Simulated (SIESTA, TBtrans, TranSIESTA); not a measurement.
# Transport through 3 layers of LiF(001) between Al(100) leads (relaxed at zero bias, lead layers held), part 3 of 6

Wanted: T(E) and the current-voltage curve of 3 layers of LiF(001) between Al(100) leads (relaxed at zero bias, lead layers held). The current runs along the third cell vector; the first and last atoms are layers of the leads.

SIESTA 5.4.2, TranSIESTA 5.4.2 and TBtrans 5.4.2; PBE, numerical atomic orbitals (SZP), PseudoDojo norm-conserving files converted to PSML; Green functions with half-infinite leads (the session's first sound run).

So far. Step 3 (The electrode): SIESTA lists orbital radii in bohr. The longest on the lead's atoms, 7.97 bohr, is 4.22 Å, so two such orbitals overlap up to 8.43 Å; the nearest atoms of layers two apart are 10.30 Å apart. The projectors of the pseudopotentials let the Hamiltonian reach a little farther than the overlap. Step 4 (Self-consistent junction, 0 V): The open region is not held to a fixed charge; it ends 3.8e-4 electron under neutrality, which is small.

**5. Transmission at zero bias**

This step: PBE, numerical atomic orbitals (SZP), PseudoDojo norm-conserving files converted to PSML; open system by non-equilibrium Green functions (TBtrans 5.4.2).

With the Hamiltonian fixed, the transmission follows on an energy grid along the real axis; no further self-consistency is needed.

TBT.fdf

```
TS.Voltage 0 eV
%block TBT.k
  18 0 0 0.0
  0 18 0 0.0
  0 0 1 0.0
%endblock TBT.k
%block TBT.Contour.line
  from -1.02 eV to 1.02 eV
  delta 0.04 eV
  method mid-rule
%endblock TBT.Contour.line
TBT.T.Bulk true
TBT.DOS.Gf true
TBT.T.Eig 0
TBT.Elecs.Eta 0.0001 eV
%include DEV.fdf
```

Command:

```console
$ OMP_NUM_THREADS=1 mpirun -n 4 tbtrans TBT.fdf > main.tbt0.out
```

What it wrote:

```text
[set-up: chosen lines alone; mixer, timer, moment and ruler lines and repeats of a warning are left out throughout]
                           *  WELCOME TO TBtrans  *
reinit: Reading from file TBT.fdf
reinit: System Label: DEV
tbt: Number of transport k-points = 164
tbt: Electronic temperature (reference)             =  300.0000 K
tbt: No applied bias
tbt:           >> Electrodes <<
tbt: >> Left
tbt:   Chemical shift                               =    0.000000 eV
tbt:   Electronic temperature                       =  300.000000 K
tbt:   Electrode self-energy imaginary Eta          =  0.1000E-03 eV
tbt: >> Right
tbt:   Chemical shift                               =    0.000000 eV
tbt:   Electronic temperature                       =  300.000000 K
tbt:   Electrode self-energy imaginary Eta          =  0.1000E-03 eV
ts:              >> TBtrans contour <<
 Left principal cell is perfect!
 Right principal cell is perfect!
Region (11): [A]-device
  [ 5 -- 15 ]
  [ 1 -- 4 ]
  [ 16 -- 19 ]
  [ 12 -- 15 ]
Region (3): [TRI] device region
tbt: [memory] sum of electrode and sparse: 7.215 MB
tbt: Estimated file size of DEV.TBT.nc: 5.178 MB
[...]
Currents (ensure entire Fermi function window):
Left -> Right, V [V] / I [A]:  0.00000     V /  0.00000     A
Left -> Right, V [V] / P [W]:  0.00000     V /  0.00000     W
```

Run time: 20 s. Hardware: 4 MPI ranks of Arm Neoverse V1, shared host; peak memory 0.23 GiB.

This step gave:

```yaml
transmission_at_the_fermi_level: 0.01084
open_channels_of_the_lead: 1.681
conductance: 0.002928 G₀
conductance_per_area: 2.78e12 S/m²
```

One spin. Transmission against energy, zero at the Fermi level:

| energy (eV) | transmission |
| --- | --- |
| -1.000 | 1.2e-4 |
| -0.920 | 9.7e-4 |
| -0.800 | 0.00830 |
| -0.720 | 1.1e-4 |
| -0.600 | 1.3e-4 |
| -0.520 | 9.3e-5 |
| -0.440 | 9.1e-5 |
| -0.320 | 8.1e-5 |
| -0.240 | 1.2e-4 |
| -0.200 | 0.00757 |
| -0.160 | 0.00256 |
| -0.040 | 0.00226 |
| 0.000 | 0.0108 |
| 0.040 | 1.2e-4 |
| 0.160 | 1.1e-4 |
| 0.240 | 3.5e-4 |
| 0.320 | 8.5e-5 |
| 0.440 | 9.0e-5 |
| 0.520 | 0.00219 |
| 0.560 | 0.00699 |
| 0.600 | 0.00616 |
| 0.720 | 1.3e-4 |
| 0.760 | 0.0125 |
| 0.800 | 7.3e-5 |
| 0.920 | 8.1e-5 |
| 1.000 | 0.00169 |

At the mean Fermi level; k in fractions of b1, b2. Transmission by k, the first 40 of 164 rows:

| k1 | k2 | weight | t |
| --- | --- | --- | --- |
| -0.4444 | 0 | 0.006173 | 5.23e-4 |
| -0.3889 | 0 | 0.006173 | 2.31e-5 |
| -0.3333 | 0 | 0.006173 | 2.70e-6 |
| -0.2778 | 0 | 0.006173 | 2.71e-5 |
| -0.2222 | 0 | 0.006173 | 3.35e-5 |
| -0.1667 | 0 | 0.006173 | 5.20e-6 |
| -0.1111 | 0 | 0.006173 | 1.16e-5 |
| -0.05556 | 0 | 0.006173 | 7.28e-5 |
| 0 | 0 | 0.003086 | 1.13e-4 |
| 0.5 | 0 | 0.003086 | 5.20e-4 |
| -0.4444 | 0.05556 | 0.006173 | 4.71e-4 |
| -0.3889 | 0.05556 | 0.006173 | 2.58e-5 |
| -0.3333 | 0.05556 | 0.006173 | 2.31e-6 |
| -0.2778 | 0.05556 | 0.006173 | 2.05e-5 |
| -0.2222 | 0.05556 | 0.006173 | 3.20e-5 |
| -0.1667 | 0.05556 | 0.006173 | 9.15e-6 |
| -0.1111 | 0.05556 | 0.006173 | 4.20e-6 |
| -0.05556 | 0.05556 | 0.006173 | 4.42e-5 |
| 0 | 0.05556 | 0.006173 | 7.28e-5 |
| 0.05556 | 0.05556 | 0.006173 | 4.42e-5 |
| 0.1111 | 0.05556 | 0.006173 | 4.20e-6 |
| 0.1667 | 0.05556 | 0.006173 | 9.15e-6 |
| 0.2222 | 0.05556 | 0.006173 | 3.20e-5 |
| 0.2778 | 0.05556 | 0.006173 | 2.05e-5 |
| 0.3333 | 0.05556 | 0.006173 | 2.31e-6 |
| 0.3889 | 0.05556 | 0.006173 | 2.58e-5 |
| 0.4444 | 0.05556 | 0.006173 | 4.71e-4 |
| 0.5 | 0.05556 | 0.006173 | 4.55e-4 |
| -0.4444 | 0.1111 | 0.006173 | 3.41e-4 |
| -0.3889 | 0.1111 | 0.006173 | 0.4355 |
| -0.3333 | 0.1111 | 0.006173 | 1.51e-6 |
| -0.2778 | 0.1111 | 0.006173 | 1.40e-6 |
| -0.2222 | 0.1111 | 0.006173 | 2.74e-5 |
| -0.1667 | 0.1111 | 0.006173 | 2.21e-5 |
| -0.1111 | 0.1111 | 0.006173 | 1.51e-6 |
| -0.05556 | 0.1111 | 0.006173 | 4.20e-6 |
| 0 | 0.1111 | 0.006173 | 1.16e-5 |
| 0.05556 | 0.1111 | 0.006173 | 4.20e-6 |
| 0.1111 | 0.1111 | 0.006173 | 1.51e-6 |
| 0.1667 | 0.1111 | 0.006173 | 2.21e-5 |

Mulliken DOS an atom, one spin over height of the atomic layer and energy from the Fermi level.

Ten even steps from '_' (0.00 states/eV) to '@' (0.58 states/eV), each cell a mean:
```
--==______------
----______----::
==##______------
----______----::
==**______==----
--==______----::
====______----::
%%%%______------
----______==----
::--______------
--++______------
--++______------
::==______----::
::==______--::::
@@%%______::::::
++**______------
::--______::::::
::--______--::::
::--______--::::
--++______----::
::--______--::::
::--______--::::
```
Columns: height of the atomic layer (Å) from 9.11 to 24.4 (not evenly spaced); rows upwards: energy from the Fermi level (eV) from -1 to 1.

One spin. Open channels of the lead against energy, zero at the Fermi level:

| energy (eV) | open channels of the lead |
| --- | --- |
| -1.000 | 1.52 |
| -0.920 | 1.53 |
| -0.880 | 1.53 |
| -0.800 | 1.53 |
| -0.720 | 1.53 |
| -0.640 | 1.53 |
| -0.600 | 1.53 |
| -0.520 | 1.56 |
| -0.440 | 1.47 |
| -0.360 | 1.45 |
| -0.320 | 1.46 |
| -0.240 | 1.48 |
| -0.160 | 1.48 |
| -0.120 | 1.50 |
| -0.040 | 1.56 |
| 0.000 | 1.68 |
| 0.040 | 1.71 |
| 0.120 | 1.70 |
| 0.160 | 1.70 |
| 0.240 | 1.77 |
| 0.320 | 1.64 |
| 0.360 | 1.66 |
| 0.440 | 1.70 |
| 0.520 | 1.68 |
| 0.600 | 1.70 |
| 0.640 | 1.75 |
| 0.720 | 1.75 |
| 0.800 | 1.77 |
| 0.880 | 1.81 |
| 0.920 | 1.86 |
| 1.000 | 1.86 |

One spin; device region. The density of states, device by energy, zero at the Fermi level; read off at these points:

| energy (eV) | density of states, device (states/eV) |
| --- | --- |
| -1.000 | 0.811 |
| -0.920 | 0.976 |
| -0.880 | 0.822 |
| -0.800 | 1.55 |
| -0.720 | 0.809 |
| -0.640 | 0.974 |
| -0.600 | 0.890 |
| -0.520 | 0.790 |
| -0.440 | 0.780 |
| -0.360 | 3.22 |
| -0.320 | 0.798 |
| -0.240 | 0.830 |
| -0.160 | 1.08 |
| -0.120 | 0.964 |
| -0.040 | 1.10 |
| 0.000 | 1.82 |
| 0.040 | 1.01 |
| 0.120 | 0.950 |
| 0.160 | 0.947 |
| 0.240 | 1.03 |
| 0.320 | 0.918 |
| 0.360 | 2.69 |
| 0.440 | 0.901 |
| 0.520 | 1.12 |
| 0.600 | 1.56 |
| 0.640 | 1.06 |
| 0.720 | 0.948 |
| 0.760 | 1.87 |
| 0.800 | 0.977 |
| 0.880 | 0.956 |
| 0.920 | 0.982 |
| 1.000 | 1.27 |

The conductance is 0.00293 G0. That is a thermal mean; T at the Fermi level itself gives 0.0108 G0, and T(E) is not smooth near it. One point of the energy grid, at -0.00 eV, carries about 87 % of the thermally weighted sum, so the grid doesn't resolve T(E) there and the value is uncertain. By hand: With G0 = 2e²/h = 77.48 µS, G = 0.00293 × 77.48 µS = 0.227 µS, a resistance of 4.41 MΩ a cell. Per area that is a resistance of 0.360 Ω µm². The largest transmission lies at k = (-0.39, 0.11), 0.44.

[end of part 3 of 6]

[Logs are printed without paths, hosts, clocks, repeated set-up lines and the standing remarks that a program may print on its own settings, such as how far it seeks lower states.]

[Hosts, paths, dates, database ids (printed as entryN), source tags and the programs' standing remarks are cut or masked in the printed files.]

[The hand estimate by Mott's formula is printed only where it lies within 25 % of the full integral.]
